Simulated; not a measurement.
# Fe(100) / 5 layers MgO / Fe(100): current against voltage, part 2 of 3

Aim: the current through Fe(100) / 5 layers MgO / Fe(100) against voltage, with the density solved under bias.

unnamed code; plane-wave DFT, PBE+D3(BJ), PAW files, collinear spin; relaxation of a short slab with its lowest layers held; PAW set soft_1 (the session's first sound run).

So far. Step 2 (Relaxation of a short slab): The largest force component on a free atom ends at 0.029 eV/Å, under the tolerance of 0.03, after 18 steps.

**3. Under bias**

Bulk layers are now laid under and over the relaxed middle, so that the leads repeat exactly. The density is solved on a 7×7 mesh with one point along the slab's normal, since vacuum closes the cell; the transmission takes a finer 18×18 mesh, because tunnelling weighs small parts of the zone. The current is taken at 300 K, and the energy step of 0.036 eV resolves that Fermi function; the density is filled with the wider smearing of 0.1 eV, which the coarser mesh needs. The outer part of each lead acts as a reservoir.

This step: plane-wave DFT, PBE, PAW files, collinear spin; density and current solved under bias between two reservoirs (Landauer), middle relaxed in a short slab, bulk layers laid on; PAW set soft_1.

System of this step: Fe(100) / 5 layers MgO / Fe(100). The cell holds 41 atoms: 31 Fe, 5 O and 5 Mg. Its edges and angles: a = 2.866 Å, b = 2.866 Å, c = 68.162 Å, α = 90.0°, β = 90.0°, γ = 90.0°. It derives from MgO and Fe. Regions: left lead, 16 atoms (16 Fe); barrier, 10 atoms (5 O and 5 Mg); right lead, 15 atoms (15 Fe). Vacuum lies along c.

input.yaml reads:

```yaml
crystal:
  lattice:
    - [2.8665, 0.0, 0.0]
    - [0.0, 2.8665, 0.0]
    - [0.0, 0.0, 68.1622706717]
  atoms:
    - { symbol: Fe, position: [0.5, 0.5, 0.1026961093], spin: 3.0 }
    - { symbol: Fe, position: [0.0, 0.0, 0.1237231377], spin: 3.0 }
    - { symbol: Fe, position: [0.5, 0.5, 0.1447501661], spin: 3.0 }
    - { symbol: Fe, position: [0.0, 0.0, 0.1657771945], spin: 3.0 }
    - { symbol: Fe, position: [0.5, 0.5, 0.1868042228], spin: 3.0 }
    - { symbol: Fe, position: [0.0, 0.0, 0.2078312512], spin: 3.0 }
    - { symbol: Fe, position: [0.5, 0.5, 0.2288582796], spin: 3.0 }
    - { symbol: Fe, position: [0.0, 0.0, 0.249885308], spin: 3.0 }
    - { symbol: Fe, position: [0.5, 0.5, 0.2709123364], spin: 3.0 }
    - { symbol: Fe, position: [0.0, 0.0, 0.2919393648], spin: 3.0 }
    - { symbol: Fe, position: [0.5, 0.5, 0.3129663931], spin: 3.0 }
    - { symbol: Fe, position: [0.0, 0.0, 0.3339934215], spin: 3.0 }
    - { symbol: Fe, position: [0.5, 0.5, 0.3550204499], spin: 3.0 }
    - { symbol: Fe, position: [0.0, 0.0, 0.3760474783], spin: 3.0 }
    - { symbol: Fe, position: [0.5, 0.5, 0.3979899715], spin: 3.0 }
    - { symbol: Fe, position: [0.0, 0.0, 0.4169491718], spin: 3.0 }
    - { symbol: O, position: [0.0, 0.0, 0.4480356882] }
    - { symbol: Mg, position: [0.5, 0.5, 0.4469610515] }
    - { symbol: O, position: [0.5, 0.5, 0.4792368254] }
    - { symbol: Mg, position: [0.0, 0.0, 0.479367517] }
    - { symbol: O, position: [0.0, 0.0, 0.5109231469] }
    - { symbol: Mg, position: [0.5, 0.5, 0.5109114727] }
    - { symbol: O, position: [0.5, 0.5, 0.5426096381] }
    - { symbol: Mg, position: [0.0, 0.0, 0.5424564575] }
    - { symbol: O, position: [0.0, 0.0, 0.5738078105] }
    - { symbol: Mg, position: [0.5, 0.5, 0.5748557282] }
    - { symbol: Fe, position: [0.0, 0.0, 0.6048701594], spin: 3.0 }
    - { symbol: Fe, position: [0.5, 0.5, 0.6239525217], spin: 3.0 }
    - { symbol: Fe, position: [0.0, 0.0, 0.6449795501], spin: 3.0 }
    - { symbol: Fe, position: [0.5, 0.5, 0.6660065785], spin: 3.0 }
    - { symbol: Fe, position: [0.0, 0.0, 0.6870336069], spin: 3.0 }
    - { symbol: Fe, position: [0.5, 0.5, 0.7080606352], spin: 3.0 }
    - { symbol: Fe, position: [0.0, 0.0, 0.7290876636], spin: 3.0 }
    - { symbol: Fe, position: [0.5, 0.5, 0.750114692], spin: 3.0 }
    - { symbol: Fe, position: [0.0, 0.0, 0.7711417204], spin: 3.0 }
    - { symbol: Fe, position: [0.5, 0.5, 0.7921687488], spin: 3.0 }
    - { symbol: Fe, position: [0.0, 0.0, 0.8131957772], spin: 3.0 }
    - { symbol: Fe, position: [0.5, 0.5, 0.8342228055], spin: 3.0 }
    - { symbol: Fe, position: [0.0, 0.0, 0.8552498339], spin: 3.0 }
    - { symbol: Fe, position: [0.5, 0.5, 0.8762768623], spin: 3.0 }
    - { symbol: Fe, position: [0.0, 0.0, 0.8973038907], spin: 3.0 }
magnetization:
  spin_polarized: true
kpoints:
  mp_grid: { grid: [7, 7, 1] }
hamiltonian:
  xc: pbe
  pseudopotentials: { kind: paw, paw: { folder: soft_1 } }
scf:
  occupations: { method: fermi_dirac, width: 0.1 }
  max_iter: 80
output:
  current_voltage:
    leads: [[5, 7], [34, 36]]
    bias: [0.25, 0.5, 1.0]
    kmesh: [18, 18]
    de: 0.036
    electrode_ends: [15, 26]
  write_potential: true
  write_density: true
  volumetric_format: npy
  elf: true
```

The run is started by

```console
$ dft run input.yaml --threads 4 --pin off --max-ram 15360MiB --backend cpu --events-out ev --progress --plain --runs-dir out
```

Numbers of over 12 decimals in the logs are rounded to 6 here.

The program printed:

```text
[...]
Crystal: 41 atoms, lattice volume = 560.077 Å³
Basis set: ecut = 420 eV, 10911 PW (Γ)
Bands: 402, of which v1, the nominal top of the filled ones, is band 288 counted from 1 (287 counted from 0)
Symmetry: 8 space group operations
[...]
k-points: 10 of 49
[...]
Starting moments: Σ|m| = 93 μB on 31 of 41 sites
[...]
SCF iter   1: F=—  HF=-151367.037976 eV  |F-HF|=—  |Δ(HF+E_count)|=         —  Δρ=8.39e-2 (↑8.39e-2 ↓5.75e-2)  dr2=1.31e2  dr2_m=1.15e1  M=72.784 μB ∫|m|=73.982 μB  β_m=0.30  ethr=3.10e-3  ⟨swp⟩=6.7  Hψ=32133  notcnv=0  defer=534
[...]
SCF iter  16: F=-151360.694328 eV  HF=-151360.694328 eV  |F-HF|=4.89e-8  |Δ(HF+E_count)|=   6.35e-8  Δρ=1.21e-6 (↑1.21e-6 ↓9.29e-7)  dr2=5.69e-8  dr2_m=1.77e-9  M=73.010 μB ∫|m|=76.741 μB  ethr=1.18e-11  ⟨swp⟩=13.2  Hψ=50468  notcnv=0
SCF 1 converged in 16 iterations: F = -151360.694328 eV  dr2 = 5.69e-8
[...]
bias +0 V, iteration  1: dr2 2.77e-1 eV, mean Fermi level 12.7350 eV
bias +0 V, iteration  2: dr2 1.54e-1 eV, mean Fermi level 12.7374 eV
bias +0 V, iteration  3: dr2 3.99e-3 eV, mean Fermi level 12.7328 eV
bias +0 V, iteration  4: dr2 8.48e-4 eV, mean Fermi level 12.7376 eV
bias +0 V, iteration  5: dr2 2.25e-3 eV, mean Fermi level 12.7359 eV
bias +0 V, iteration  6: dr2 8.81e-4 eV, mean Fermi level 12.7366 eV
bias +0 V, iteration  7: dr2 1.15e-3 eV, mean Fermi level 12.7366 eV
bias +0 V, iteration  8: dr2 2.78e-4 eV, mean Fermi level 12.7372 eV
bias +0 V, iteration  9: dr2 1.78e-4 eV, mean Fermi level 12.7368 eV
bias +0 V, iteration 10: dr2 1.60e-4 eV, mean Fermi level 12.7370 eV
bias +0 V, iteration 11: dr2 8.05e-5 eV, mean Fermi level 12.7372 eV
bias +0 V, iteration 12: dr2 6.33e-5 eV, mean Fermi level 12.7371 eV
bias +0 V, iteration 13: dr2 6.10e-6 eV, mean Fermi level 12.7369 eV
bias +0 V, iteration 14: dr2 2.40e-6 eV, mean Fermi level 12.7371 eV
bias +0 V, iteration 15: dr2 4.49e-6 eV, mean Fermi level 12.7370 eV
bias +0 V, iteration 16: dr2 1.16e-6 eV, mean Fermi level 12.7370 eV
bias +0 V, iteration 17: dr2 5.10e-7 eV, mean Fermi level 12.7371 eV
bias +0 V, iteration 18: dr2 1.15e-7 eV, mean Fermi level 12.7370 eV
bias +0 V, iteration 19: dr2 1.95e-8 eV, mean Fermi level 12.7371 eV
bias +0.25 V, iteration  1: dr2 4.35e2 eV, mean Fermi level 12.7388 eV
bias +0.25 V, iteration  2: dr2 8.95e1 eV, mean Fermi level 12.7296 eV
bias +0.25 V, iteration  3: dr2 3.49e-1 eV, mean Fermi level 12.7323 eV
bias +0.25 V, iteration  4: dr2 1.41e0 eV, mean Fermi level 12.7380 eV
bias +0.25 V, iteration  5: dr2 5.38e-1 eV, mean Fermi level 12.7270 eV
bias +0.25 V, iteration  6: dr2 3.74e-1 eV, mean Fermi level 12.7376 eV
bias +0.25 V, iteration  7: dr2 3.04e-1 eV, mean Fermi level 12.7282 eV
bias +0.25 V, iteration  8: dr2 1.70e-1 eV, mean Fermi level 12.7348 eV
bias +0.25 V, iteration  9: dr2 1.33e-2 eV, mean Fermi level 12.7336 eV
bias +0.25 V, iteration 10: dr2 4.03e-3 eV, mean Fermi level 12.7343 eV
bias +0.25 V, iteration 11: dr2 1.57e-3 eV, mean Fermi level 12.7341 eV
bias +0.25 V, iteration 12: dr2 1.54e-3 eV, mean Fermi level 12.7346 eV
bias +0.25 V, iteration 13: dr2 2.65e-3 eV, mean Fermi level 12.7343 eV
bias +0.25 V, iteration 14: dr2 1.96e-3 eV, mean Fermi level 12.7347 eV
bias +0.25 V, iteration 15: dr2 1.52e-4 eV, mean Fermi level 12.7343 eV
bias +0.25 V, iteration 16: dr2 2.22e-4 eV, mean Fermi level 12.7346 eV
bias +0.25 V, iteration 17: dr2 2.77e-4 eV, mean Fermi level 12.7343 eV
bias +0.25 V, iteration 18: dr2 9.93e-6 eV, mean Fermi level 12.7344 eV
bias +0.25 V, iteration 19: dr2 6.41e-6 eV, mean Fermi level 12.7344 eV
bias +0.25 V, iteration 20: dr2 6.38e-5 eV, mean Fermi level 12.7344 eV
bias +0.25 V, iteration 21: dr2 2.34e-5 eV, mean Fermi level 12.7344 eV
[...]
bias +0.5 V, iteration  1: dr2 4.02e-6 eV, mean Fermi level 12.7317 eV
bias +0.5 V, iteration  2: dr2 2.65e-7 eV, mean Fermi level 12.7317 eV
bias +0.5 V, iteration  3: dr2 1.58e-7 eV, mean Fermi level 12.7317 eV
bias +0.5 V, iteration  4: dr2 6.53e-8 eV, mean Fermi level 12.7317 eV
bias +1 V, iteration  1: dr2 3.22e-5 eV, mean Fermi level 12.7263 eV
bias +1 V, iteration  2: dr2 4.31e-6 eV, mean Fermi level 12.7262 eV
bias +1 V, iteration  3: dr2 4.87e-6 eV, mean Fermi level 12.7262 eV
bias +1 V, iteration  4: dr2 3.32e-7 eV, mean Fermi level 12.7262 eV
bias +1 V, iteration  5: dr2 4.59e-7 eV, mean Fermi level 12.7262 eV
bias +1 V, iteration  6: dr2 3.02e-7 eV, mean Fermi level 12.7261 eV
bias +1 V, iteration  7: dr2 3.87e-7 eV, mean Fermi level 12.7261 eV
bias +1 V, iteration  8: dr2 5.69e-8 eV, mean Fermi level 12.7261 eV
transmission: 528 of 5280 steps passed
transmission: 1056 of 5280 steps passed
[...]
transmission: 5610 of 5610 steps passed
[...]
SCF converged after 16 iterations
Magnetization: 73.0099 μB (324.5049 up, 251.4951 down)
Absolute magnetization: 76.7437 μB (∫|ρ↑−ρ↓|, with the PAW one-centre terms)
[...]
Per-site moments (μB) at R_I (Å): [(2.983762, 1.024016), (2.415269, 1.024016), (2.413594, 1.024016), (2.291962, 1.024015), (2.298316, 1.024015), (2.274138, 1.024016), (2.281446, 1.024016), (2.267332, 1.024016), (2.278124, 1.024016), (2.269974, 1.024015), (2.288177, 1.024015), (2.283909, 1.024016), (2.311193, 1.024016), (2.456220, 1.024016), (2.381321, 0.991585), (2.579749, 0.874058), (0.033183, 0.836651), (-0.0041672 [...]
Free energy (F): -151360.694328 eV
[...]
Internal energy: -151359.582395 eV  (E = F + TS)
E sigma→0 (E₀):  -151360.138361 eV
Entropy (-TS):   -1.111933 eV (-27.120 meV/atom)
Fermi energy:    12.731454 eV
[...]
--- Band table (eV; the first three rows and the last of 20) ---
  k-point 0 ↑: bands = [... 284 lower, 11.6137, 11.6164, 11.6312, 11.6312, 11.6485, 11.6570, 11.6586, 11.6853, ... 110 higher]
  k-point 1 ↑: bands = [... 284 lower, 11.4962, 11.4990, 11.5488, 11.5941, 11.6330, 11.6452, 11.6517, 11.6832, ... 110 higher]
  k-point 2 ↑: bands = [... 284 lower, 11.5260, 11.5264, 11.5288, 11.5779, 11.5850, 11.5868, 11.5880, 11.6310, ... 110 higher]
  k-point 9 ↓: bands = [... 284 lower, 14.6298, 14.6524, 14.6640, 14.6650, 14.6819, 14.6849, 14.6894, 14.6952, ... 110 higher]
--- Current–voltage curve ---
  leads      : [5, 7] from 7.00 to 25.63 and [34, 36] from 42.53 to 61.16 Å, reservoirs outside 18.86 and 49.31
  electrodes : end at 28.42 and 41.23 Å
  density    : 428 bands, filled at a thermal energy of 1.000e-1 eV; current at 300 K
  bias (V)   current (A)   every other point   every other energy   edges, levels   drop (V)   electrons moved   misfit (meV)   iterations
        +0      0.0000e0            0.0000e0             0.0000e0        0.0000e0     +0.000            0.00e0           45.7   19
     +0.25     4.8056e-9           4.9571e-9            4.8161e-9      7.2849e-10     +0.250           1.54e-3           45.9   26
      +0.5     9.1369e-9           9.5086e-9            9.2169e-9      2.9933e-10     +0.500           3.09e-3           46.0   4
        +1     1.5033e-8           1.5437e-8            1.5038e-8       2.2194e-9     +0.999           6.18e-3           45.9   8
  At 0 V the conductance is 2.0244e-8 S, 2.4637e11 S/m².
```

Wall time 1.7 h (4 threads of Arm Neoverse V1, shared host); peak memory 8.1 GiB.

The column dr2 measures how far the density is from self-consistency, as an energy; F and HF (Harris–Foulkes) agree once it is small.

Numbers from this step:

- free energy: -151360.6943 eV
- energy at zero smearing: -151360.1384 eV
- Fermi energy: 12.73 eV
- magnetization: 73.01 μB
- absolute magnetization: 76.74 μB
- conductance at 0 V: 2.46e11 S/m²
- conductance at 0 V per cell: 2.61e-4 G₀
- current at 0.25 V: 4.81e-9 A
- voltage drop at 0.25 V: 0.2499 V
- current at 0.5 V: 9.14e-9 A
- voltage drop at 0.5 V: 0.4998 V
- current at 1 V: 1.50e-8 A
- voltage drop at 1 V: 0.9994 V
- cell area: 8.217 Å²
- I/V at the lowest positive bias, per cell: 2.48e-4 G₀

Cell area 8.217 Å². Table of current through one cell by bias:

```tsv
bias (V)	I (nA)	current ampere up (nA)	current_ampere down (nA)
0.000	0	0	0
0.250	4.81	4.79	0.0111
0.500	9.14	9.11	0.0250
1.000	15.0	15.0	0.0300
```

Curves for up to five of the biases; the window between the two Fermi levels is ±V/2. Transmission per spin, zone mean, spin up against energy, zero at the mean Fermi level; read off at these points:

```tsv
energy (eV)	0 V	0.25 V	0.5 V	1 V
-0.792	-	-	-	4.6e-6
-0.720	-	-	-	8.2e-6
-0.648	-	-	-	1.1e-5
-0.540	-	-	1.1e-4	1.2e-4
-0.468	-	-	1.4e-4	9.6e-5
-0.396	-	2.2e-4	1.8e-4	1.1e-4
-0.324	-	2.7e-4	2.3e-4	1.3e-4
-0.252	3.4e-4	3.3e-4	2.8e-4	1.5e-4
-0.144	4.1e-4	4.1e-4	3.8e-4	2.4e-4
-0.072	4.5e-4	4.6e-4	4.1e-4	3.0e-4
0.000	4.9e-4	4.5e-4	4.3e-4	3.7e-4
0.072	5.1e-4	4.8e-4	5.4e-4	4.4e-4
0.144	3.7e-4	5.6e-4	5.9e-4	5.1e-4
0.180	8.4e-4	5.7e-4	6.0e-4	5.4e-4
0.252	6.2e-4	3.9e-4	6.3e-4	6.0e-4
0.324	-	7.4e-4	6.3e-4	6.5e-4
0.396	-	8.2e-4	4.4e-4	6.9e-4
0.468	-	-	8.7e-4	7.2e-4
0.540	-	-	8.8e-4	7.4e-4
0.648	-	-	-	4.9e-4
0.720	-	-	-	9.5e-4
0.792	-	-	-	9.7e-4
```

Curves for up to five of the biases; the window between the two Fermi levels is ±V/2. Transmission per spin, zone mean, spin down against energy, zero at the mean Fermi level; read off at these points:

```tsv
energy (eV)	0 V	0.25 V	0.5 V	1 V
-0.792	-	-	-	2.0e-6
-0.684	-	-	-	1.0e-6
-0.576	-	-	-	9.2e-7
-0.468	-	-	4.2e-6	3.9e-6
-0.324	-	2.7e-6	3.1e-6	7.6e-7
-0.216	2.3e-6	2.2e-6	3.5e-6	3.8e-7
-0.108	1.9e-6	3.4e-6	4.9e-7	1.9e-7
0.000	3.8e-5	6.2e-7	1.5e-6	2.3e-7
0.036	7.7e-5	4.3e-7	3.6e-7	1.8e-7
0.108	7.4e-7	3.7e-7	2.6e-7	3.7e-7
0.216	1.9e-7	2.2e-7	1.7e-7	3.7e-7
0.324	-	7.7e-8	8.2e-8	3.9e-7
0.468	-	-	9.6e-8	5.8e-7
0.576	-	-	-	4.9e-5
0.684	-	-	-	1.8e-7
0.792	-	-	-	3.9e-7
```

Table of open channels of the leads at 0 V, zone mean by energy, zero at the Fermi level:

```tsv
energy (eV)	channels left up	channels_left down	channels right up	channels_right down
-0.288	2.19	1.19	2.19	1.23
-0.252	2.20	1.13	2.20	1.14
-0.216	2.17	1.10	2.17	1.10
-0.180	2.20	1.04	2.20	1.06
-0.144	2.18	1.03	2.18	1.03
-0.108	2.10	0.994	2.10	0.981
-0.072	2.07	0.969	2.04	0.969
-0.036	2.07	0.870	2.04	0.870
0.000	1.93	0.883	1.93	0.870
0.036	1.91	0.870	1.91	0.870
0.072	1.76	0.815	1.76	0.815
0.108	1.54	0.796	1.54	0.821
0.144	1.44	0.821	1.44	0.821
0.180	1.23	0.883	1.23	0.883
0.216	1.21	0.907	1.21	0.907
0.252	1.13	0.858	1.16	0.858
0.288	1.10	0.895	1.10	0.895
```

Hartree potential energy less that at 0 V, planar mean against z:

```tsv
z (Å)	0.25 V (eV)	0.5 V (eV)	1 V (eV)
0	-0.0028	-0.0056	-0.0101
2	0.0450	0.0901	0.181
4	0.0920	0.184	0.368
6	0.123	0.247	0.493
8	0.122	0.245	0.489
10	0.122	0.245	0.489
12	0.122	0.245	0.489
14	0.122	0.245	0.489
16	0.122	0.244	0.488
18	0.122	0.244	0.487
20	0.122	0.245	0.489
22	0.122	0.245	0.489
24	0.122	0.245	0.489
26	0.122	0.244	0.489
28	0.123	0.246	0.493
30	0.105	0.210	0.419
32	0.0619	0.124	0.247
34	0.0153	0.0305	0.0607
36	-0.0320	-0.0640	-0.128
38	-0.0775	-0.155	-0.310
40	-0.116	-0.232	-0.465
42	-0.128	-0.257	-0.514
44	-0.128	-0.255	-0.511
46	-0.128	-0.255	-0.511
48	-0.128	-0.255	-0.511
50	-0.128	-0.255	-0.511
52	-0.128	-0.255	-0.510
54	-0.128	-0.255	-0.511
56	-0.128	-0.255	-0.511
58	-0.128	-0.256	-0.511
60	-0.128	-0.256	-0.511
62	-0.129	-0.258	-0.516
64	-0.101	-0.203	-0.404
66	-0.0545	-0.109	-0.216
68	-0.00668	-0.0134	-0.0257
```

Spin density in the ca plane at fractional y = 0.000, with atoms of Fe and O and Mg within 0.2 Å of it.

Ten even steps from '0' (0.0 e/Å³) to '9' (4.9 e/Å³), each cell a mean:
```
00155100001651000037400000000000000000000000
00011000000110000001100000000000000000000000
00000000000000000000000000000000000000000000
00000000000000000000000000000000000000000000
00000000000000000000000000000000000000000000
00000000000000000000000000000000000000000000
00023000000330000013200000000000000000000000
00278200002872000059610000000000000000000000
```
Columns run along c (16.0 Å, from fractional 0.31 to 0.55 of the cell), rows up along a (2.9 Å). Atoms in or near the plane, at fractional coordinates: Fe at (0.33, 0.00), Fe at (0.38, 0.00), Fe at (0.42, 0.00), O at (0.45, 0.00), Mg at (0.48, 0.00), O at (0.51, 0.00), Mg at (0.54, 0.00).

Valence density in the ca plane at fractional y = 0.000, with atoms of Fe and O and Mg within 0.2 Å of it. It is the smooth field of the valence electrons, not physical close to the nuclei.

Ten steps, logarithmic in the rise over the least value, from '0' (0 e/Å³) to '9' (27 e/Å³), each cell a mean:
```
68721256531278711356521589621137984111379841
24300134310024200234311255311114542111145421
00000011100000000011100111111111111111111111
00000000000000000000000001111111111111111111
00000001000000000000000011111111111111111111
01100123210011000122210133211112331111123311
47510245420157511255421477521126773111267631
79831367631289821467532699721138995111489851
```
Columns run along c (16.0 Å, from fractional 0.47 to 0.71 of the cell), rows up along a (2.9 Å). Atoms in or near the plane, at fractional coordinates: Mg at (0.48, 0.00), O at (0.51, 0.00), Mg at (0.54, 0.00), O at (0.57, 0.00), Fe at (0.60, 0.00), Fe at (0.64, 0.00), Fe at (0.69, 0.00).

ELF in the ca plane at fractional y = 0.000, with atoms of Fe and O and Mg within 0.2 Å of it. It is the smooth field of the valence electrons, not physical close to the nuclei.

Values, 5 rows by 16 columns, each cell a mean:
```
0.26 0.54 0.26 0.27 0.52 0.27 0.33 0.44 0.51 0.73 0.27 0.26 0.39 0.73 0.45 0.25
0.32 0.19 0.32 0.30 0.19 0.34 0.28 0.18 0.29 0.52 0.09 0.05 0.17 0.55 0.21 0.05
0.36 0.29 0.36 0.36 0.29 0.34 0.38 0.26 0.13 0.15 0.06 0.08 0.07 0.16 0.08 0.08
0.29 0.23 0.29 0.27 0.23 0.32 0.25 0.21 0.40 0.70 0.14 0.11 0.26 0.73 0.31 0.10
0.25 0.69 0.25 0.28 0.67 0.25 0.38 0.56 0.52 0.64 0.32 0.25 0.42 0.62 0.48 0.24
```
Columns run along c (16.0 Å, from fractional 0.31 to 0.55 of the cell), rows up along a (2.9 Å). Atoms in or near the plane, at fractional coordinates: Fe at (0.33, 0.00), Fe at (0.38, 0.00), Fe at (0.42, 0.00), O at (0.45, 0.00), Mg at (0.48, 0.00), O at (0.51, 0.00), Mg at (0.54, 0.00).

The biased cycles converged, and the potential of a lead differs from one period to the next by at most 46 meV, within some hundredths of an eV as wanted.

By hand: at 1 V the transmission averages 1.9e-4 per spin between −V/2 and V/2, so I ≈ G0 T V = 7.748×10⁻⁵ S × 1.9e-4 × 1 V = 1.5e-8 A, against 1.5e-8 A from the program's sum.

**4. Differences of the sweep**

This step: plane-wave DFT, PBE, PAW files, collinear spin; density and current solved under bias between two reservoirs (Landauer), differences of the sweep; PAW set soft_1.

Table of dI/dV by differences by bias:

```tsv
bias (V)	dI/dV by differences (G0 a cell)
0.125	2.5e-4
0.375	2.2e-4
0.750	1.5e-4
```

(Continued in part 3 of 3.)

[Logs are printed without paths, hosts, clocks, repeated set-up lines and the standing remarks that a program may print on its own settings, such as how far it seeks lower states.]

[Hosts, paths, dates, database ids (printed as entryN), source tags and the programs' standing remarks are cut or masked in the printed files.]
